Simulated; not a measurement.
# Twisted h-SiC/h-AlN monolayer on bilayer, 38.21° (42 atoms): geometry optimisation

Wanted: the relaxed structure of twisted h-SiC/h-AlN monolayer on bilayer, 38.21° (42 atoms) and its electronic structure.

Method: Kohn-Sham DFT, revPBE+D3(BJ), PAW (set soft_2), plane waves.

## (1) Set-up

The cell holds 42 atoms: 14 Si, 14 C, 7 Al and 7 N. Its edges and angles: a = 8.242 Å, b = 8.242 Å, c = 18.580 Å, α = 90.0°, β = 90.0°, γ = 120.0°. It derives from SiC and AlN. h-SiC (a = 3.1 Å) under h-AlN (a = 3.13 Å), monolayer on bilayer, commensurate cell of 7 unit cells a layer, twist 38.21 deg, both strained to the mean lattice constant; facing planes 3.19, 3.39 Å apart; 12 Å of vacuum; layers as built, displaced by a Gaussian of 0.01 Å. Regions: layer 1, 14 atoms (7 Si and 7 C); layer 2, 14 atoms (7 Si and 7 C); layer 3, 14 atoms (7 Al and 7 N). Vacuum lies along c.

Structure file:

```xyz
42
Lattice="8.2415 0.0000 0.0000 -4.1208 7.1373 0.0000 0.0000 0.0000 18.5800" Properties=species:S:1:pos:R:3
Si    0.5985    1.7020    6.0169
C     1.7573    0.3366    6.0082
Si    0.0037    4.7650    6.0084
C     1.1897    3.3940    6.0043
Si    3.5338    0.6808    6.0021
C     0.5905    6.4529    5.9919
Si    2.9404    3.7338    6.0116
C     4.0956    2.3896    5.9776
Si    2.3647    6.8105    5.9902
C     3.5361    5.4497    5.9958
Si    5.9008    2.7268    5.9995
C     7.0544    1.3567    6.0101
Si   -2.9355    5.7756    5.9870
C    -1.7462    4.4327    6.0064
Si    1.1921    3.3825    9.2071
C     2.3500    2.0361    9.1988
Si    0.5846    6.4567    9.1698
C     1.7622    5.1032    9.1980
Si    4.1216    2.3874    9.1754
C     5.3002    1.0235    9.1735
Si    3.5211    5.4486    9.1759
C     4.7091    4.0781    9.2075
Si    7.0670    1.3416    9.1917
C     4.1102    7.1369    9.2012
Si   -1.7677    4.4107    9.1850
C    -0.5961    3.0539    9.1802
Si    1.7764    0.3484    9.2014
C    -1.1723    6.1220    9.1811
Al    4.7088    0.6710   12.5664
N     4.1038    2.3822   12.5853
Al    2.3459    2.7288   12.5761
N     1.7674    4.4174   12.5952
Al   -2.3618    6.7818   12.5657
N     1.1616    1.3591   12.5933
Al    0.0104    4.7705   12.5723
N    -0.5929    6.4541   12.5584
Al   -0.5879    1.7007   12.5813
N    -1.1791    3.4143   12.5794
Al    2.9370    5.7713   12.5963
N     6.4823    0.3363   12.5729
Al    5.2894    3.7439   12.5787
N     4.7015    5.4522   12.5840
```

## (2) Single point at the start

The forces at the start show how far the geometry lies from a minimum of this functional.

input.yaml reads:

```yaml
crystal:
  lattice:
    - [8.2415, 0.0, 0.0]
    - [-4.12075, 7.13735, 0.0]
    - [0.0, 0.0, 18.58]
  atoms:
    - { symbol: Si, position: [0.19185, 0.23846, 0.32384] }
    - { symbol: C, position: [0.2368, 0.04716, 0.32337] }
    - { symbol: Si, position: [0.33426, 0.66762, 0.32338] }
    - { symbol: C, position: [0.38211, 0.47552, 0.32316] }
    [... 32 atom lines left out ...]
    - { symbol: Al, position: [0.0478, 0.23828, 0.67714] }
    - { symbol: "N", position: [0.09612, 0.47837, 0.67704] }
    - { symbol: Al, position: [0.76067, 0.80861, 0.67795] }
    - { symbol: "N", position: [0.8101, 0.04712, 0.67669] }
    - { symbol: Al, position: [0.90408, 0.52455, 0.677] }
    - { symbol: "N", position: [0.95242, 0.7639, 0.67729] }
kpoints:
  mp_grid: { grid: [2, 2, 1] }
hamiltonian:
  xc: revpbe
  dispersion: d3bj
scf:
  occupations: { method: fermi_dirac, width: 0.05 }
output:
  forces: true
  populations: true
  dos:
    method: { smearing: { sigma: 0.1 } }
    de: 0.1
    projected:
      site_lists:
        Al: [Al]
        C: [C]
        "N": ["N"]
        Si: [Si]
        layer_1: [0, 1, 2, 3, 4, 5, 6, 7, 8, 9, 10, 11, 12, 13]
        layer_2: [14, 15, 16, 17, 18, 19, 20, 21, 22, 23, 24, 25, 26, 27]
        layer_3: [28, 29, 30, 31, 32, 33, 34, 35, 36, 37, 38, 39, 40, 41]
  eigenvalues: true
```

Run with:

```
dft run input.yaml --threads 4 --pin off --max-ram 8192MiB --backend cpu --events-out ev --progress --plain --runs-dir out
```

Numbers of over 12 decimals in the logs are rounded to 6 here.

The program printed:

```text
Engine: dft, aarch64-unknown-linux-gnu
Pseudopotentials: kind: paw
Pseudopotential: Si, paw, valence charge 4, recommended cutoff 420 eV (normal), Si.paw
Pseudopotential: C, paw, valence charge 4, recommended cutoff 420 eV (normal), C.paw
Pseudopotential: Al, paw, valence charge 3, recommended cutoff 420 eV (normal), Al.paw
Pseudopotential: N, paw, valence charge 5, recommended cutoff 420 eV (normal), N.paw
[... 5 lines on functional and potentials left out ...]
Crystal: 42 atoms, lattice volume = 1092.921 Å³
Basis set: ecut = 420 eV, 21369 PW (Γ), exchange–correlation on 120×120×250 points (8 copies of the dense FFT grid, shifted against one another)
Bands: 126, of which v1, the nominal top of the filled ones, is band 84 counted from 1 (83 counted from 0)
Symmetry: 1 space group operations
Space group: P1 (ITA 1), of the structure as read, at distance tolerance 1.0e-4 Å
k-points: 4
[... 13 lines on functional and potentials left out ...]
Initial density: superposition of atomic densities (neutral atoms: chi_scale 0, normalization atom), corrected by the library's trained network
Initial wavefunctions: pseudopotential atomic-orbital guess
Functional: x = revpbe(κ = 1.245, μ = 0.219515), c = pbe(β = 0.066725)
SCF iter   1: F=—  HF=-18951.374500 eV  |F-HF|=—  |Δ(HF+E_count)|=         —  Δρ=2.89e-3  dr2=1.48e-1  ethr=1.77e-3  ⟨swp⟩=9.2  Hψ=3108  notcnv=0  defer=61
preconditioner: auto → Resta (q_TF=auto, 1.997 Å⁻¹)  ε∞=3.0  [insulator: Δε(μ)=2.021 eV  Ē_g=10.394 eV  σ=0.050 eV  W_gap=1.00  n_scr=148 (ndim 8)  ℏωp=14.6 eV  f_vac=0.428  D(μ)=0.00/eV (n_scr^D=0)  ε∞_Penn≈3.0  vacuum switching on, ρ_ref=7.8e-3 e/Å³]
SCF iter   2: F=—  HF=-18951.367763 eV  |F-HF|=—  |Δ(HF+E_count)|=   6.74e-3  Δρ=1.51e-3  dr2=2.99e-2  ethr=8.83e-5  ⟨swp⟩=2.2  Hψ=913  notcnv=0  defer=118
SCF iter   3: F=—  HF=-18951.370809 eV  |F-HF|=—  |Δ(HF+E_count)|=   3.05e-3  Δρ=5.92e-4  dr2=5.65e-3  ethr=1.78e-5  ⟨swp⟩=2.0  Hψ=620  notcnv=0  defer=118
SCF iter   4: F=—  HF=-18951.371453 eV  |F-HF|=—  |Δ(HF+E_count)|=   6.44e-4  Δρ=1.83e-4  dr2=3.48e-4  ethr=3.36e-6  ⟨swp⟩=2.0  Hψ=746  notcnv=0  defer=118
SCF iter   5: F=—  HF=-18951.371592 eV  |F-HF|=—  |Δ(HF+E_count)|=   1.38e-4  Δρ=7.95e-5  dr2=7.69e-5  ethr=2.07e-7  ⟨swp⟩=2.0  Hψ=713  notcnv=0  defer=118
SCF iter   6: F=—  HF=-18951.371595 eV  |F-HF|=—  |Δ(HF+E_count)|=   2.61e-6  Δρ=2.53e-5  dr2=7.69e-6  ethr=4.58e-8  ⟨swp⟩=2.0  Hψ=825  notcnv=0  defer=127
SCF iter   7: F=—  HF=-18951.371597 eV  |F-HF|=—  |Δ(HF+E_count)|=   2.89e-6  Δρ=1.07e-5  dr2=1.40e-6  ethr=4.58e-9  ⟨swp⟩=2.0  Hψ=712  notcnv=0  defer=127
SCF iter   8: F=-18951.371598 eV  HF=-18951.371598 eV  |F-HF|=1.06e-7  |Δ(HF+E_count)|=   2.75e-7  Δρ=2.85e-6  dr2=8.24e-8  ethr=5.95e-11  ⟨swp⟩=18.5  Hψ=3952  notcnv=0
SCF 1 converged in 8 iterations: F = -18951.371598 eV  dr2 = 8.24e-8
  greatest PAW one-centre occupation: 0.794 electrons in one spin orbital (limit 2), on the N atom at site 31 (counted from 0), in its partial waves of l = 0
SCF converged after 8 iterations
Free energy (F): -18951.371598 eV
Harris-Foulkes:  -18951.371598 eV  (|F-HF|=1.06e-7)
Internal energy: -18951.371598 eV  (E = F + TS)
E sigma→0 (E₀):  -18951.371598 eV
Entropy (-TS):   -0.000000 eV (-0.000 meV/atom)
Fermi energy:    1.657968 eV
--- Per-component energies (eV) ---
  E_band       = -814.359857
  E_kinetic    = 2931.587838
  E_local      = -36868.272822  (includes V_loc(G=0)·N_el)
  E_nonlocal   = 1108.358847
  E_hartree    = 17262.332357
  E_xc         = -2155.833154
  E_vxc        = -2232.660985  (∫ρ·V_xc dr)
  E_paw        = -12794.818540  (= ΣΔE_a)
  E_vpaw       = -278.024329  (= ΣTr[D̂ρ^β])
  E_aug_tail   = 0.000862  (compensation charges beyond the density's cutoff)
  E_ewald      = 11581.922579
  E_disp       = -16.023228  (pairwise vdW)
  E_core_change = -0.626337  (= ΣΔE_core)
  E_smearing   = -0.000000  (= −TS)
  E_closure    = -0.000000  (closes the sum)
  Σ components = -18951.371598   (vs F -18951.371598, Δ=0.00e0)
--- Forces (eV/Å), atoms counted from 1 ---
  atom   1  Si    -0.42059571    -0.07511821     0.14608190
  atom   2  C      0.38042521     0.07717717    -0.05981251
  atom   3  Si     0.45589314    -0.29771155     0.16104848
  atom   4  C     -0.48563811     0.26738006    -0.00923242
  atom   5  Si    -0.16828488    -0.07493746     0.13145277
  atom   6  C      0.19814008     0.36707653    -0.03083310
  atom   7  Si     0.02266548     0.68848608     0.06019980
  atom   8  C      1.11613083    -0.29315108     0.05406382
  atom   9  Si    -0.36590669    -0.44345896     0.21762626
  atom  10  C      0.01660742    -0.38081484    -0.02333857
  atom  11  Si    -0.68060748     0.06327772     0.18515455
  atom  12  C      0.55399783     0.43293619    -0.09430198
  atom  13  Si    -0.19696716     0.06648809     0.27199518
  atom  14  C     -0.41629508    -0.39997694    -0.09019066
[...]
atom  41  Al     0.00437561     0.01205947    -0.29424489
  atom  42  N     -0.13238316    -0.49911144     0.10666594
  max |Σ_I F_I| component: 7.63e-4 eV/Å
--- Band table (eV) ---
  k-point 0: bands = ["-13.4936", "-13.3161", "-12.8457", "-12.2179", [... 110 levels ...], "6.4635", "6.4695", "6.5120", "6.5169", "6.5659", "6.9719", "7.1046", "7.1264", "7.2330", "7.2823", "7.3081", "7.3561"]
[...]
--- Löwdin populations: 42 sites ---
  site symbol       q [e]
     0     Si      2.8830
     1      C      4.9942
     2     Si      2.8759
[...]
41      N      6.1008
  spilling = 0.011295 (of n_electrons = 168.000000)
```

Run time: 20 s. Hardware: 4 threads of Arm Neoverse V1, shared host; peak memory 3.1 GiB.

Read from the output:

```
free energy                                      : -18951.3716 eV
free energy per atom                             : -451.2231 eV/atom
SCF cycles                                       : 8
r.m.s. force component                           : 0.3017 eV/Å
longest force                                    : 1.155 eV/Å
Fermi energy                                     : 1.658 eV
gap (highest filled to lowest empty level) : 1.881 eV
spilling of the projection                       : 0.01129
```

The r.m.s. force component of 0.30 eV/Å sets the starting point.

Length of the force by element:

| element | coordination | atoms | mean length of the force (eV/Å) | spread | least | most |
| --- | --- | --- | --- | --- | --- | --- |
| Al | all | 7 | 0.441 | 0.110 | 0.294 | 0.637 |
| C | all | 14 | 0.535 | 0.225 | 0.232 | 1.16 |
| N | all | 7 | 0.342 | 0.142 | 0.181 | 0.554 |
| Si | all | 14 | 0.521 | 0.198 | 0.226 | 0.940 |

## (3) Relaxation

The atoms are relaxed in the fixed cell, aiming at the force tolerance of the input.

input.yaml, the sections that differ from step 2:

```yaml
output:
  forces: true
relax:
  f_tol: 0.05
  max_steps: 200
# crystal, kpoints, hamiltonian, scf: as in step 2
```

The program printed:

```text
[...]
Crystal: 42 atoms, lattice volume = 1092.921 Å³
Basis set: ecut = 420 eV, 21369 PW (Γ), exchange–correlation on 120×120×250 points (8 copies of the dense FFT grid, shifted against one another)
Bands: 126, of which v1, the nominal top of the filled ones, is band 84 counted from 1 (83 counted from 0)
Symmetry: 1 space group operations
[...]
k-points: 4
[...]
SCF iter   1: F=—  HF=-18951.374499 eV  |F-HF|=—  |Δ(HF+E_count)|=         —  Δρ=2.89e-3  dr2=1.48e-1  ethr=1.77e-3  ⟨swp⟩=9.2  Hψ=3108  notcnv=0  defer=61
[...]
SCF iter   6: F=-18951.371594 eV  HF=-18951.371595 eV  |F-HF|=9.85e-7  |Δ(HF+E_count)|=   3.30e-5  Δρ=2.55e-5  dr2=7.88e-6  ethr=3.72e-8  ⟨swp⟩=4.0  Hψ=1527  notcnv=0
SCF 1 converged in 6 iterations: F = -18951.371594 eV  dr2 = 7.88e-6
[...]
relax step   1: F+E_penalty+E_count = -18951.37159367 eV  Δ(F+E_penalty+E_count) = +0.000e0 eV  max|allowed force component| = 1.116e0 eV/Å  Δτ_max = 0.0000 Å  (6 SCF iters, dr2 threshold 6.25e-5 eV, accepted)
[...]
relax step   2: F+E_penalty+E_count = -18951.68330461 eV  Δ(F+E_penalty+E_count) = -3.117e-1 eV  max|allowed force component| = 5.919e-1 eV/Å  Δτ_max = 0.1938 Å  (7 SCF iters, dr2 threshold 7.79e-5 eV, accepted)
[...]
relax step   3: F+E_penalty+E_count = -18951.83691249 eV  Δ(F+E_penalty+E_count) = -1.536e-1 eV  max|allowed force component| = 4.322e-1 eV/Å  Δτ_max = 0.1935 Å  (7 SCF iters, dr2 threshold 2.19e-5 eV, accepted)
relax step   4: F+E_penalty+E_count = -18952.01711602 eV  Δ(F+E_penalty+E_count) = -1.802e-1 eV  max|allowed force component| = 7.425e-1 eV/Å  Δτ_max = 0.1995 Å  (6 SCF iters, dr2 threshold 5.25e-5 eV, accepted)
relax step   5: F+E_penalty+E_count = -18952.31456267 eV  Δ(F+E_penalty+E_count) = -2.974e-1 eV  max|allowed force component| = 1.201e0 eV/Å  Δτ_max = 0.1943 Å  (6 SCF iters, dr2 threshold 1.00e-4 eV, accepted)
relax step   6: F+E_penalty+E_count = -18952.51701274 eV  Δ(F+E_penalty+E_count) = -2.025e-1 eV  max|allowed force component| = 1.166e0 eV/Å  Δτ_max = 0.0813 Å  (6 SCF iters, dr2 threshold 1.00e-4 eV, accepted)
relax step   7: F+E_penalty+E_count = -18952.54584233 eV  Δ(F+E_penalty+E_count) = -2.883e-2 eV  max|allowed force component| = 2.488e0 eV/Å  Δτ_max = 0.1947 Å  (6 SCF iters, dr2 threshold 1.00e-4 eV, accepted)
relax step   8: F+E_penalty+E_count = -18952.70221262 eV  Δ(F+E_penalty+E_count) = -1.564e-1 eV  max|allowed force component| = 4.012e-1 eV/Å  Δτ_max = 0.0778 Å  (5 SCF iters, dr2 threshold 1.00e-4 eV, accepted)
relax step   9: F+E_penalty+E_count = -18952.72138299 eV  Δ(F+E_penalty+E_count) = -1.917e-2 eV  max|allowed force component| = 8.601e-2 eV/Å  Δτ_max = 0.0421 Å  (6 SCF iters, dr2 threshold 1.01e-5 eV, accepted)
[...]
relax step  10: F+E_penalty+E_count = -18952.72361794 eV  Δ(F+E_penalty+E_count) = -2.235e-3 eV  max|allowed force component| = 1.275e-2 eV/Å  Δτ_max = 0.0112 Å  (7 SCF iters, accepted)
SCF converged after 7 iterations
Free energy (F): -18952.723618 eV
[...]
Internal energy: -18952.723618 eV  (E = F + TS)
E sigma→0 (E₀):  -18952.723618 eV
Entropy (-TS):   -0.000000 eV (-0.000 meV/atom)
Fermi energy:    1.652271 eV
[...]
--- Forces (eV/Å), atoms counted from 1 ---
  atom   1  Si    -0.00073034     0.00255560     0.00511229
  atom   2  C     -0.00162489     0.00102872    -0.00116277
  atom   3  Si     0.00008310     0.00021229     0.00850324
  atom   4  C     -0.00048579    -0.00160583    -0.00498580
  atom   5  Si     0.00127491    -0.00123717     0.00468927
  atom   6  C      0.00206335    -0.00009256    -0.00434193
  atom   7  Si    -0.00192149     0.00014627     0.00429998
  atom   8  C      0.00057221     0.00032292    -0.00319571
  atom   9  Si    -0.00062542    -0.00020963     0.00473712
  atom  10  C      0.00186888     0.00165603    -0.00163430
  atom  11  Si     0.00105194     0.00234978     0.00494836
  atom  12  C      0.00114205    -0.00232055    -0.00194677
  atom  13  Si     0.00174354    -0.00123262     0.00492191
  atom  14  C     -0.00072469     0.00173199    -0.00557500
[...]
atom  41  Al     0.00125807     0.01215818     0.01133503
  atom  42  N     -0.00181559    -0.00670793    -0.00614447
  max |Σ_I F_I| component: 4.71e-4 eV/Å
--- Relaxed structure (10 steps of the walk, 10 accepted, 0 SCFs on fresh bases) ---
  F+E_penalty+E_count = -18952.72361794 eV   max|allowed force component| = 1.275e-2 eV/Å
  atoms:
    - { symbol: Si, position: [0.189528, 0.238151, 0.336000] }
    - { symbol: C, position: [0.238334, 0.048819, 0.334896] }
    - { symbol: Si, position: [0.333072, 0.666643, 0.336494] }
    - { symbol: C, position: [0.380964, 0.476212, 0.335647] }
[...]
- { symbol: N, position: [0.950598, 0.761742, 0.672536] }
```

Wall time 82 s (4 threads); peak memory 3 GiB.

Step by step:

| step | energy less that of the first step (eV) | largest force component (eV/Å) |
| --- | --- | --- |
| 1 | 0.0000 | 1.1161 |
| 2 | -0.3117 | 0.5919 |
| 3 | -0.4653 | 0.4322 |
| 4 | -0.6455 | 0.7425 |
| 5 | -0.9430 | 1.2015 |
| 6 | -1.1454 | 1.1655 |
| 7 | -1.1742 | 2.4881 |
| 8 | -1.3306 | 0.4012 |
| 9 | -1.3498 | 0.0860 |
| 10 | -1.3520 | 0.0128 |

The atoms that moved most (Å):

| atom | dx | dy | dz | length |
| --- | --- | --- | --- | --- |
| N30 | 0.017 | -0.001 | -0.944 | 0.944 |
| Si19 | -0.001 | -0.007 | 0.603 | 0.603 |
| Al41 | 0.018 | 0.081 | -0.588 | 0.593 |
| Al31 | -0.068 | -0.042 | -0.585 | 0.590 |
| Al29 | 0.069 | -0.038 | -0.574 | 0.580 |
| Si11 | -0.025 | -0.012 | 0.267 | 0.268 |
| Si5 | -0.003 | 0.008 | 0.264 | 0.264 |
| Si13 | -0.006 | 0.007 | 0.256 | 0.256 |

The relaxation changed the energy by -32.2 meV/atom, and atoms moved by 0.29 Å r.m.s., 0.94 Å at most.

## (4) Distances and neighbours after relaxation

Bonds before and after, by the cutoffs listed below:

| pair | bonds before | bonds after | mean before (Å) | mean after (Å) | spread before (Å) | spread after (Å) |
| --- | --- | --- | --- | --- | --- | --- |
| C-Si | 42 | 42 | 1.799 | 1.804 | 0.014 | 0.013 |
| Al-N | 21 | 21 | 1.799 | 1.820 | 0.011 | 0.034 |

Normalised to the volume that the atoms fill. Pair distribution functions g(r), in bins of 0.2 Å:

| r (Å) | total | C-C | C-Si | C-Al | C-N | Si-Si | Si-Al |
| --- | --- | --- | --- | --- | --- | --- | --- |
| 1.70 | 1.25 | 0.00 | 4.71 | 0.00 | 0.00 | 0.00 | 0.00 |
| 1.90 | 3.01 | 0.00 | 8.00 | 0.00 | 0.00 | 0.00 | 0.00 |
| 2.10 | 0.00 | 0.00 | 0.00 | 0.00 | 0.00 | 0.00 | 0.00 |
| 2.30 | 0.00 | 0.00 | 0.00 | 0.00 | 0.00 | 0.00 | 0.00 |
| 2.50 | 0.00 | 0.00 | 0.00 | 0.00 | 0.00 | 0.00 | 0.00 |
| 2.70 | 0.09 | 0.00 | 0.00 | 0.83 | 0.00 | 0.00 | 0.00 |
| 2.90 | 0.31 | 0.00 | 0.69 | 0.00 | 0.71 | 0.00 | 0.71 |
| 3.10 | 2.76 | 8.53 | 0.00 | 0.00 | 0.00 | 8.50 | 0.59 |
| 3.30 | 0.42 | 0.00 | 0.00 | 0.00 | 0.56 | 1.56 | 0.54 |
| 3.50 | 1.40 | 2.00 | 2.86 | 0.48 | 0.51 | 1.49 | 0.00 |
| 3.70 | 1.15 | 1.35 | 2.10 | 1.30 | 0.43 | 0.00 | 0.87 |
| 3.90 | 0.26 | 0.00 | 0.00 | 0.79 | 0.41 | 0.39 | 0.00 |
| 4.10 | 0.36 | 0.00 | 0.00 | 0.36 | 0.34 | 0.00 | 0.69 |
| 4.30 | 0.65 | 0.00 | 1.95 | 0.65 | 0.97 | 0.00 | 0.33 |
| 4.50 | 0.22 | 0.00 | 0.00 | 0.30 | 0.30 | 0.76 | 0.60 |
| 4.70 | 1.80 | 1.89 | 4.87 | 0.54 | 0.53 | 0.91 | 0.54 |
| 4.90 | 0.31 | 0.00 | 0.00 | 0.25 | 0.25 | 0.00 | 0.25 |
| 5.10 | 0.20 | 0.00 | 0.00 | 0.00 | 0.60 | 0.23 | 0.70 |
| 5.30 | 0.77 | 1.64 | 0.00 | 0.43 | 0.49 | 2.05 | 0.42 |
| 5.50 | 1.06 | 2.17 | 0.64 | 0.58 | 0.47 | 2.65 | 0.40 |
| 5.70 | 0.60 | 1.66 | 0.67 | 0.73 | 0.36 | 0.44 | 0.37 |
| 5.90 | 0.17 | 0.00 | 0.00 | 0.17 | 0.17 | 0.34 | 0.51 |
| 6.10 | 0.55 | 0.16 | 0.94 | 0.80 | 0.16 | 0.00 | 0.53 |
| 6.30 | 0.91 | 1.99 | 0.00 | 0.59 | 1.05 | 2.13 | 0.30 |
| 6.50 | 0.94 | 0.00 | 2.12 | 0.83 | 0.70 | 0.00 | 0.71 |
| 6.70 | 0.31 | 0.00 | 0.00 | 0.40 | 0.40 | 0.00 | 0.66 |
| 6.90 | 0.43 | 0.00 | 0.75 | 0.25 | 0.83 | 0.00 | 0.75 |
| 7.10 | 0.86 | 1.09 | 1.31 | 0.94 | 0.27 | 1.41 | 0.59 |

Bonds by pair of elements; cutoffs follow the first minimum of g(r), held within bounds set by covalent radii, and pairs that aren't listed don't count as bonded (cutoffs were set anew for this text, so counts can differ from the run's own analysis):

| pair A-B | cutoff (Å) | bonds | mean length (Å) | spread (Å) | shortest (Å) | B about A | A about B |
| --- | --- | --- | --- | --- | --- | --- | --- |
| C-Si | 2.23 | 42 | 1.80 | 0.013 | 1.79 | 3 | 3 |
| Si-N | 2.22 | 1 | 1.86 | 0 | 1.86 | 0.071 | 0.143 |
| Al-N | 2.33 | 21 | 1.82 | 0.034 | 1.80 | 3 | 3 |

How many atoms have how many bonded neighbours:

| element | mean | 3 | 4 |
| --- | --- | --- | --- |
| Al | 3 | 7 | 0 |
| C | 3 | 14 | 0 |
| N | 3.14 | 6 | 1 |
| Si | 3.07 | 13 | 1 |

Bond angles (no mean is given where the spread exceeds 20°):

| angle | count | mean (°) | spread (°) |
| --- | --- | --- | --- |
| C-Si-C | 42 | 120 | 1.3 |
| Si-C-Si | 42 | 120 | 0.8 |
| Al-N-Al | 21 | 119 | 2.5 |
| N-Al-N | 21 | 120 | 1.6 |
| C-Si-N | 3 | 102 | 0 |

Bond length by coordination (bonds to H left out):

| element | coordination | atoms | mean bond length (Å) |
| --- | --- | --- | --- |
| N | 3 | 6 | 1.81 |
| N | 4 | 1 | 1.89 |
| Si | 3 | 13 | 1.8 |
| Si | 4 | 1 | 1.85 |

First main peaks of g(r), for some of the pairs, lie near 3.12 Å (C-C), 1.81 Å (C-Si) and 3.12 Å (Si-Si). Counting bonds as in the table, all Al atoms have 3, all C atoms have 3, 86 % of N atoms have 3 and 93 % of Si atoms have 3 bonded neighbours. The C-Si-C angle averages 120° with a spread of 1.3°.

(Continued in part 2 of 2.)

[Logs are printed without paths, hosts, clocks, repeated set-up lines and the standing remarks that a program may print on its own settings, such as how far it seeks lower states.]

[Hosts, paths, dates, database ids (printed as entryN), source tags and the programs' standing remarks are cut or masked in the printed files.]
